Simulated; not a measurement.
# 1T-NiO2 bilayer (AA) in a perpendicular field, part 2 of 4

What dipole does a perpendicular field induce in the 1T-NiO2 bilayer (AA), and does the gap follow? A positive field points along +c.

Plane-wave DFT, r2SCAN-D4, built-in PAW (the session's first sound run).

So far. Step 2 (Relaxing the slab): The lattice constant a goes from 2.590 to 2.773 Å.

## 3. Atoms held, field 0

A sawtooth potential applies the field, turning back in the middle of the vacuum. With the dipole correction the typed value is the field outside the slab. The induced dipole is small, so the SCF threshold is tight.

The cell differs from the one that the last finished run ended in (c 44.780 → 24.298 Å).

input.yaml

```yaml
crystal:
  lattice:
    - [2.7733574776, 0.0, 0.0]
    - [-1.3866787388, 2.4017980294, 0.0]
    - [0.0, 0.0, 24.2980209583]
  atoms:
    - { symbol: O, position: [0.6666666667, 0.3333333333, 0.3704005365] }
    - { symbol: Ni, position: [0.0, 0.0, 0.4091035948] }
    - { symbol: O, position: [0.3333333333, 0.6666666667, 0.4477261132] }
    - { symbol: O, position: [0.6666666667, 0.3333333333, 0.5522738868] }
    - { symbol: Ni, position: [0.0, 0.0, 0.5908964052] }
    - { symbol: O, position: [0.3333333333, 0.6666666667, 0.6295994635] }
kpoints:
  mp_grid: { grid: [18, 18, 1] }
  band_path:
    path: [[0, 0, 0], [0.5, 0, 0], [0.33333333, 0.33333333, 0], [0, 0, 0]]
    npoints: 16
hamiltonian:
  xc: r2scan
  dispersion: d4
scf:
  occupations: { method: fermi_dirac, width: 0.02585 }
  convergence: { dr2_threshold: 1.0e-10 }
efield:
  axis: 3
  dipole_correction: true
  ramp_position: 0.97
  ramp_width: 0.06
  amplitude: 0
output:
  dos: { projected: true, e_range: [-6, 5] }
  bader: true
  write_potential: true
  write_density: true
  volumetric_format: npy
  elf: true
```

Launch:

```sh
> dft run input.yaml --threads 4 --pin off --max-ram 6144MiB --backend cpu --events-out ev --progress --plain --runs-dir out
```

Numbers of over 12 decimals in the logs are rounded to 6 here.

The log of the run:

```text
[...]
Crystal: 6 atoms, lattice volume = 161.850 Å³
Basis set: ecut = 500 eV, 4085 PW (Γ), exchange–correlation on 96×96×720 points (64 copies of the dense FFT grid, shifted against one another)
Bands: 36, of which v1, the nominal top of the filled ones, is band 30 counted from 1 (29 counted from 0)
Symmetry: 6 space group operations
k-points: 37 of 324 (time reversal used)
[...]
SCF iter   1: F=—  HF=-13959.981057 eV  |F-HF|=—  |Δ(HF+E_count)|=         —  Δρ=1.84e-2  dr2=4.29e-1  dr2_τ=3.03e-1  ethr=1.77e-3  p=0.000 e·Å  D=8.79e-14 V/Å  ΔV_dip=-0.00 eV  dr2_dipole=2.85e-8  V_vac-E_F(+/−)=7.60/7.60 eV  ⟨swp⟩=9.7  Hψ=6822  notcnv=0
efield: sawtooth ramp at fractional position 0.9700 (set: `efield.ramp_position`, or a place that a band, a saddle search or an elastic batch's reference lends), width 0.0600; the density the first Hamiltonian is built on has a dipole p = 0.000 e·Å; the dipole correction subtracts the counter field D = 8.79e-14 V/Å, which shifts the + side's vacuum level by -0.00 eV against the − side's; the planar-averaged density in the ramp window peaks in size at 6.0e-6 e/Å³
[...]
SCF iter   2: F=—  HF=-13960.583763 eV  |F-HF|=—  |Δ(HF+E_count)|=   6.03e-1  Δρ=5.61e-2  dr2=3.96e0  dr2_τ=1.05e-1  ethr=7.15e-4  p=-0.000 e·Å  D=-1.26e-4 V/Å  ΔV_dip=0.00 eV  dr2_dipole=5.44e-7  V_vac-E_F(+/−)=8.04/8.04 eV  ⟨swp⟩=3.4  Hψ=3048  notcnv=0  defer=74  recentre
[...]
SCF iter  18: F=-13960.161860 eV  HF=-13960.161860 eV  |F-HF|=2.24e-10  |Δ(HF+E_count)|=  4.55e-11  Δρ=1.06e-7  dr2=2.07e-11  dr2_τ=9.53e-13  ethr=1.00e-12  p=-0.000 e·Å  D=-8.66e-9 V/Å  ΔV_dip=0.00 eV  dr2_dipole=4.55e-16  V_vac-E_F(+/−)=7.77/7.77 eV  ⟨swp⟩=2.4  Hψ=3134  notcnv=0
SCF 1 converged in 18 iterations: F = -13960.161860 eV  dr2 = 2.07e-11
[...]
NSCF: frozen V_eff on 49 k-points
efield: sawtooth ramp at fractional position 0.9700 (kept from the solve that this one continues, or follows in the run), width 0.0600; the density the first Hamiltonian is built on has a dipole p = -0.000 e·Å; the dipole correction subtracts the counter field D = -8.66e-9 V/Å, which shifts the + side's vacuum level by +0.00 eV against the − side's; the planar-averaged density in the ramp window peaks in size at 9.4e-6 e/Å³
[...]
SCF converged after 18 iterations
Free energy (F): -13960.161860 eV
[...]
Internal energy: -13960.161860 eV  (E = F + TS)
E sigma→0 (E₀):  -13960.161860 eV
Fermi energy:    -1.880754 eV
Dipole field:    D = -0.000000 V/Å  (p = -0.000000 e·Å, saw-weighted, corrected)
Work function:   Φ+ = 7.7710 eV   Φ− = 7.7710 eV
Levels:          The Fermi level and band energies are counted from a zero that moves with the ramp; work functions are not
[...]
--- Band table (eV; the first three rows and the last of 37) ---
  k-point 0: bands = [... 26 lower, -3.5356, -3.5356, -3.0549, -2.7851, 0.1171, 0.1171, 0.1503, 0.1503, ... 2 higher]
  k-point 1: bands = [... 26 lower, -3.4918, -3.4832, -2.9992, -2.7240, 0.0093, 0.0375, 0.0928, 0.1278, ... 2 higher]
  k-point 2: bands = [... 26 lower, -3.4051, -3.3449, -2.9461, -2.6522, -0.2729, -0.2663, 0.0311, 0.0704, ... 2 higher]
  k-point 36: bands = [... 26 lower, -3.6111, -3.6111, -3.5258, -3.5258, -0.7317, -0.7317, -0.5398, -0.5398, ... 2 higher]
--- Bader charges: 6 sites ---
  site symbol  charge [e]  shift [e]
     0      O     -0.7740     0.0090
     1     Ni      1.5471     0.0180
     2      O     -0.7730     0.0090
     3      O     -0.7731     0.0090
     4     Ni      1.5471     0.0180
     5      O     -0.7741     0.0090
  estimated error of the sums over rays = 4.4e-4 e
```

It took 37 s on 4 threads of Arm Neoverse V1, shared host; peak memory 0.93 GiB; 2.4 min of CPU time.

The column dr2 measures how far the density is from self-consistency, as an energy; F and HF (Harris–Foulkes) agree once it is small.

Numbers from this step:

| Property | Result |
| --- | --- |
| gap on the k-mesh | 1.509 eV |
| dipole along the normal | -3.63e-8 e·Å |
| gap along the path | 1.507 eV |
| smallest direct gap along the path | 1.794 eV |
| ionisation energy, upper face | 8.537 eV |
| electron affinity, upper face | 7.030 eV |
| gap, the smaller of path and mesh | 1.507 eV |

Running mean over a fixed 2.6 Å (it still follows the layers) of the planar mean; the ramp of the sawtooth is left out. The electron's electrostatic potential energy less the Fermi level by z:

```csv
z (Å),electron's electrostatic potential energy less the Fermi level (eV)
3,7.77
4,7.77
5,7.77
6,7.77
7,7.57
8,3.28
9,-5.62
10,-10.7
11,-4.60
12,2.23
13,-1.85
14,-9.73
15,-7.99
16,0.895
17,7.05
18,7.76
19,7.77
20,7.77
21,7.77
```

The density of states has structure finer than the step of the table below, so its rows give means over 0.2 eV, whole bins alone (the curve runs from -6 to 2.74 eV). Peaks (eV: height): -4.65: 17.3, -4.48: 12.1, -2.58: 14.6, -1.48: 18.3, -1.07: 11.5, 1.14: 14.5, 1.33: 14.5.

Density of states against energy, zero at the Fermi level of the run, which the smearing sets inside the gap; means over each step:

energy (eV), density of states (states/eV a cell) and a bar:
```
     -5.8        6.2 ##################
     -5.6        5.3 ###############
     -5.4        5.3 ###############
     -5.2        4.4 #############
     -5.0        2.9 ########
     -4.8        3.7 ###########
     -4.6        9.4 ###########################
     -4.4        7.1 #####################
     -4.2        6.7 ####################
     -4.0        5.0 ###############
     -3.8        3.5 ##########
     -3.6        2.5 #######
     -3.4        2.2 ######
     -3.2        2.5 #######
     -3.0        2.3 #######
     -2.8        4.7 ##############
     -2.6       10.2 #############################
     -2.4        8.7 #########################
     -2.2        7.4 #####################
     -2.0        8.2 ########################
     -1.8        7.2 #####################
     -1.6       10.4 ##############################
     -1.4        9.2 ###########################
     -1.2        5.8 #################
     -1.0        3.5 ##########
     -0.8        1.3 ####
     -0.6        0.0 
     -0.4        0.0 
     -0.2        0.0 
      0.0        0.0 
      0.2        0.0 
      0.4        0.0 
      0.6        0.0 
      0.8        1.4 ####
      1.0        4.4 #############
      1.2       10.2 ##############################
      1.4        7.8 ######################
      1.6        5.6 ################
      1.8        8.3 ########################
      2.0        1.5 ####
      2.2        0.0
```

Projected DOS per atom over height of the atomic layer and energy from the Fermi level. Layers: O Ni O O Ni O from below.

Ten even steps from '0' (0.00 states/eV) to '9' (2.98 states/eV), each cell a mean:
```
000000
000000
343343
464464
131131
000000
000000
000000
000000
121121
554455
353353
262262
192291
121121
020020
131131
242242
353353
111111
232232
343343
```
Columns: height of the atomic layer (Å) from 9 to 15.3 (not evenly spaced); rows upwards: energy from the Fermi level (eV) from -5.96 to 2.68.

The electronic bands at the labelled points (eV, zero at the Fermi level of the run, which the smearing sets inside the gap):

```
  point  band 27  band 28  band 29  band 30  band 31  band 32  band 33  band 34
      Γ    -1.65    -1.65    -1.17    -0.90     2.00     2.00     2.03     2.03
halfway    -1.59    -1.40    -1.29    -1.02     0.77     1.01     1.78     1.83
      M    -2.57    -2.32    -1.97    -1.87     1.31     1.33     1.87     1.94
halfway    -2.15    -2.04    -1.64    -1.52     1.25     1.35     1.48     1.52
      K    -1.73    -1.73    -1.65    -1.65     1.15     1.15     1.34     1.34
halfway    -1.52    -1.35    -1.24    -0.99     0.99     1.16     1.40     1.50
      Γ    -1.65    -1.65    -1.17    -0.90     2.00     2.00     2.03     2.03
```

ELF in the ca plane at fractional y = 0.000, with atoms of Ni within 0.2 Å of it. It is the smooth field of the valence electrons, not physical close to the nuclei.

Values, 5 rows by 16 columns, each cell a mean:
```
0.00 0.00 0.00 0.00 0.00 0.00 0.01 0.11 0.38 0.19 0.03 0.05 0.25 0.33 0.08 0.01
0.00 0.00 0.00 0.00 0.00 0.00 0.12 0.44 0.19 0.38 0.18 0.27 0.32 0.24 0.41 0.07
0.00 0.00 0.00 0.00 0.00 0.01 0.21 0.62 0.23 0.55 0.26 0.39 0.45 0.32 0.58 0.12
0.00 0.00 0.00 0.00 0.00 0.00 0.07 0.28 0.21 0.26 0.11 0.17 0.24 0.22 0.26 0.04
0.00 0.00 0.00 0.00 0.00 0.00 0.01 0.11 0.49 0.23 0.02 0.04 0.32 0.43 0.07 0.00
```
Columns run along c (16.0 Å, from fractional 0.06 to 0.72 of the cell), rows up along a (2.8 Å). Atoms in or near the plane, at fractional coordinates: Ni at (0.41, 0.00), Ni at (0.59, 0.00).

Valence density in the ca plane at fractional y = 0.000, with atoms of Ni within 0.2 Å of it. It is the smooth field of the valence electrons, not physical close to the nuclei.

Ten steps, logarithmic in the rise over the least value, from '0' (0 e/Å³) to '9' (41 e/Å³), each cell a mean:
```
00000000000000000000015885100000015885100000
00000000000000000000013542100000012453100000
00000000000000000000111111110000111111110000
00000000000000000000121111210000121111210000
00000000000000000000111111110000111111110000
00000000000000000000112332100000012332100000
00000000000000000000014774100000014774100000
00000000000000000000026995100000016996200000
```
Columns run along c (16.0 Å, from fractional 0.06 to 0.72 of the cell), rows up along a (2.8 Å). Atoms in or near the plane, at fractional coordinates: Ni at (0.41, 0.00), Ni at (0.59, 0.00).

Electrostatic potential energy in the ca plane at fractional y = 0.000, with atoms of Ni within 0.2 Å of it. With pseudopotentials it is smooth inside the atoms' cores, unlike the true potential.

Values in eV, 5 rows by 16 columns, each cell a mean:
```
  6   6   6   6   6   6   5  -2 -52 -18   4   3 -30 -43   2   6
  6   6   6   6   6   6   5   1 -11  -3   5   4  -6  -9   2   6
  6   6   6   6   6   6   6   1  -2  -1   5   4  -2  -2   2   6
  6   6   6   6   6   6   5   0 -25  -7   5   4 -13 -20   2   6
  6   6   6   6   6   6   5  -4 -59 -23   4   3 -36 -50   1   6
```
Columns run along c (16.0 Å, from fractional 0.06 to 0.72 of the cell; values clipped at the 3rd and 97th percentile), rows up along a (2.8 Å). Atoms in or near the plane, at fractional coordinates: Ni at (0.41, 0.00), Ni at (0.59, 0.00).

The gap is 1.51 eV, with the valence edge 8.54 eV and the conduction edge 7.03 eV under the upper vacuum level.

## 4. Single point, field 0.03 V/Å

input.yaml, as its differences from that of step 3:

```diff
@@ -28,6 +28,4 @@
   ramp_width: 0.06
-  amplitude: 0
+  amplitude: 0.03
 output:
-  dos: { projected: true, e_range: [-6, 5] }
-  bader: true
   write_potential: true
@@ -35,2 +33 @@
   volumetric_format: npy
-  elf: true
```

The log of the run:

```text
[...]
Crystal: 6 atoms, lattice volume = 161.850 Å³
Basis set: ecut = 500 eV, 4085 PW (Γ), exchange–correlation on 96×96×720 points (64 copies of the dense FFT grid, shifted against one another)
Bands: 36, of which v1, the nominal top of the filled ones, is band 30 counted from 1 (29 counted from 0)
Symmetry: 6 space group operations
k-points: 37 of 324 (time reversal used)
[...]
k-point 0: bands = [... 26 lower, -3.5284, -3.5284, -3.0555, -2.7843, 0.1102, 0.1102, 0.1572, 0.1572, ... 2 higher]
  k-point 1: bands = [... 26 lower, -3.4845, -3.4831, -2.9997, -2.7232, 0.0016, 0.0451, 0.0862, 0.1344, ... 2 higher]
  k-point 2: bands = [... 26 lower, -3.3978, -3.3448, -2.9465, -2.6515, -0.2865, -0.2528, 0.0250, 0.0764, ... 2 higher]
  k-point 36: bands = [... 26 lower, -3.6148, -3.6136, -3.5250, -3.5204, -0.7346, -0.7316, -0.5396, -0.5372, ... 2 higher]
[key lines of the parts left out:]
SCF converged after 17 iterations
Free energy (F): -13960.161964 eV
Fermi energy:    -1.880931 eV
Dipole field:    D = 0.007814 V/Å  (p = 0.006989 e·Å, saw-weighted, corrected)
```

It took 25 s on 4 threads; peak memory 0.93 GiB.

The dipole is 0.00699 e·Å, and the gap 1.505 eV.

## 5. Single point, field -0.03 V/Å

input.yaml, as its differences from that of step 4:

```diff
@@ -28,3 +28,3 @@
   ramp_width: 0.06
-  amplitude: 0.03
+  amplitude: -0.03
 output:
```

The log of the run:

```text
[...]
Crystal: 6 atoms, lattice volume = 161.850 Å³
Basis set: ecut = 500 eV, 4085 PW (Γ), exchange–correlation on 96×96×720 points (64 copies of the dense FFT grid, shifted against one another)
Bands: 36, of which v1, the nominal top of the filled ones, is band 30 counted from 1 (29 counted from 0)
Symmetry: 6 space group operations
k-points: 37 of 324 (time reversal used)
[...]
k-point 0: bands = [... 26 lower, -3.5284, -3.5284, -3.0555, -2.7843, 0.1102, 0.1102, 0.1571, 0.1571, ... 2 higher]
  k-point 1: bands = [... 26 lower, -3.4845, -3.4831, -2.9997, -2.7232, 0.0016, 0.0451, 0.0862, 0.1344, ... 2 higher]
  k-point 2: bands = [... 26 lower, -3.3978, -3.3448, -2.9465, -2.6515, -0.2865, -0.2528, 0.0250, 0.0764, ... 2 higher]
  k-point 36: bands = [... 26 lower, -3.6148, -3.6136, -3.5250, -3.5204, -0.7346, -0.7316, -0.5396, -0.5372, ... 2 higher]
[key lines of the parts left out:]
SCF converged after 19 iterations
Free energy (F): -13960.161964 eV
Fermi energy:    -1.880934 eV
Dipole field:    D = -0.007812 V/Å  (p = -0.006988 e·Å, saw-weighted, corrected)
```

Elapsed: 26 s, on 4 threads; peak memory 0.93 GiB; 1.7 min of CPU time.

The dipole is -0.00699 e·Å, and the gap 1.505 eV.

## 6. Single point, field 0.15 V/Å

input.yaml, as its differences from that of step 5:

```diff
@@ -26,5 +26,5 @@
   dipole_correction: true
-  ramp_position: 0.97
-  ramp_width: 0.06
-  amplitude: -0.03
+  ramp_position: 0.9325
+  ramp_width: 0.135
+  amplitude: 0.15
 output:
```

The log of the run:

```text
[...]
Crystal: 6 atoms, lattice volume = 161.850 Å³
Basis set: ecut = 500 eV, 4085 PW (Γ), exchange–correlation on 96×96×720 points (64 copies of the dense FFT grid, shifted against one another)
Bands: 36, of which v1, the nominal top of the filled ones, is band 30 counted from 1 (29 counted from 0)
Symmetry: 6 space group operations
k-points: 37 of 324 (time reversal used)
[...]
k-point 0: bands = [... 26 lower, -3.4671, -3.4671, -3.0682, -2.7669, 0.0491, 0.0491, 0.2175, 0.2175, ... 2 higher]
  k-point 1: bands = [... 26 lower, -3.4807, -3.4231, -3.0121, -2.7061, -0.0608, 0.0255, 0.1068, 0.1943, ... 2 higher]
  k-point 2: bands = [... 26 lower, -3.3437, -3.3366, -2.9552, -2.6360, -0.3526, -0.1874, -0.0345, 0.1352, ... 2 higher]
  k-point 36: bands = [... 26 lower, -3.6622, -3.6610, -3.4838, -3.4681, -0.7685, -0.7568, -0.5139, -0.5053, ... 2 higher]
[key lines of the parts left out:]
SCF converged after 19 iterations
Free energy (F): -13960.164481 eV
Fermi energy:    -1.884636 eV
Dipole field:    D = 0.039077 V/Å  (p = 0.034952 e·Å, saw-weighted, corrected)
```

The job ended after 27 s (4 threads; peak memory 0.93 GiB; 1.7 min of CPU time).

The dipole is 0.0350 e·Å, and the gap 1.469 eV.

## 7. Atoms held, field 0.25 V/Å

input.yaml, as its differences from that of step 6:

```diff
@@ -28,3 +28,3 @@
   ramp_width: 0.135
-  amplitude: 0.15
+  amplitude: 0.25
 output:
```

The log of the run:

```text
[...]
Crystal: 6 atoms, lattice volume = 161.850 Å³
Basis set: ecut = 500 eV, 4085 PW (Γ), exchange–correlation on 96×96×720 points (64 copies of the dense FFT grid, shifted against one another)
Bands: 36, of which v1, the nominal top of the filled ones, is band 30 counted from 1 (29 counted from 0)
Symmetry: 6 space group operations
k-points: 37 of 324 (time reversal used)
[...]
k-point 0: bands = [... 26 lower, -3.4136, -3.4136, -3.0870, -2.7389, -0.0054, -0.0054, 0.2707, 0.2707, ... 2 higher]
  k-point 1: bands = [... 26 lower, -3.4771, -3.3696, -3.0305, -2.6784, -0.1155, -0.0289, 0.1601, 0.2474, ... 2 higher]
  k-point 2: bands = [... 26 lower, -3.3431, -3.2832, -2.9674, -2.6104, -0.4077, -0.1336, -0.0888, 0.1881, ... 2 higher]
  k-point 36: bands = [... 26 lower, -3.7159, -3.7098, -3.4370, -3.4151, -0.8117, -0.7965, -0.4747, -0.4643, ... 2 higher]
[key lines of the parts left out:]
SCF converged after 24 iterations
Free energy (F): -13960.169143 eV
Fermi energy:    -1.889473 eV
Dipole field:    D = 0.065180 V/Å  (p = 0.058299 e·Å, saw-weighted, corrected)
```

Elapsed: 35 s, on 4 threads; peak memory 0.92 GiB.

The dipole is 0.0583 e·Å, and the gap 1.410 eV.

## 8. Atoms held, field -0.25 V/Å

input.yaml, as its differences from that of step 7:

```diff
@@ -28,4 +28,6 @@
   ramp_width: 0.135
-  amplitude: 0.25
+  amplitude: -0.25
 output:
+  dos: { projected: true, e_range: [-6, 5] }
+  bader: true
   write_potential: true
@@ -33 +35,2 @@
   volumetric_format: npy
+  elf: true
```

The log of the run:

```text
[...]
Crystal: 6 atoms, lattice volume = 161.850 Å³
Basis set: ecut = 500 eV, 4085 PW (Γ), exchange–correlation on 96×96×720 points (64 copies of the dense FFT grid, shifted against one another)
Bands: 36, of which v1, the nominal top of the filled ones, is band 30 counted from 1 (29 counted from 0)
Symmetry: 6 space group operations
k-points: 37 of 324 (time reversal used)
[...]
k-point 36: bands = [... 26 lower, -3.7159, -3.7098, -3.4370, -3.4151, -0.8117, -0.7965, -0.4747, -0.4643, ... 2 higher]
--- Bader charges: 6 sites ---
  site symbol  charge [e]  shift [e]
     0      O     -0.7654     0.0090
     1     Ni      1.5473     0.0180
     2      O     -0.7787     0.0090
     3      O     -0.7674     0.0090
     4     Ni      1.5469     0.0180
     5      O     -0.7827     0.0090
  estimated error of the sums over rays = 4.4e-4 e
[key lines of the parts left out:]
SCF converged after 24 iterations
Free energy (F): -13960.169143 eV
Fermi energy:    -1.889473 eV
Dipole field:    D = -0.065179 V/Å  (p = -0.058298 e·Å, saw-weighted, corrected)
```

Elapsed: 46 s, on 4 threads; peak memory 0.92 GiB; 3 min of CPU time.

The dipole is -0.0583 e·Å, and the gap 1.410 eV.

(Continued in part 3 of 4.)

[Logs are printed without paths, hosts, clocks, repeated set-up lines and the standing remarks that a program may print on its own settings, such as how far it seeks lower states.]

[Hosts, paths, dates, database ids (printed as entryN), source tags and the programs' standing remarks are cut or masked in the printed files.]

[Maps of the electrostatic potential energy from the program leave out the sawtooth potential of an applied field or a dipole correction, so their vacuum need not be flat; planar profiles and work functions include it.]

[The density of states shown here was stored with 400 of the rows of the run's finer table, so its peaks can read low, often by over a quarter, or be missed, and its means over a window can be off by a tenth or more.]
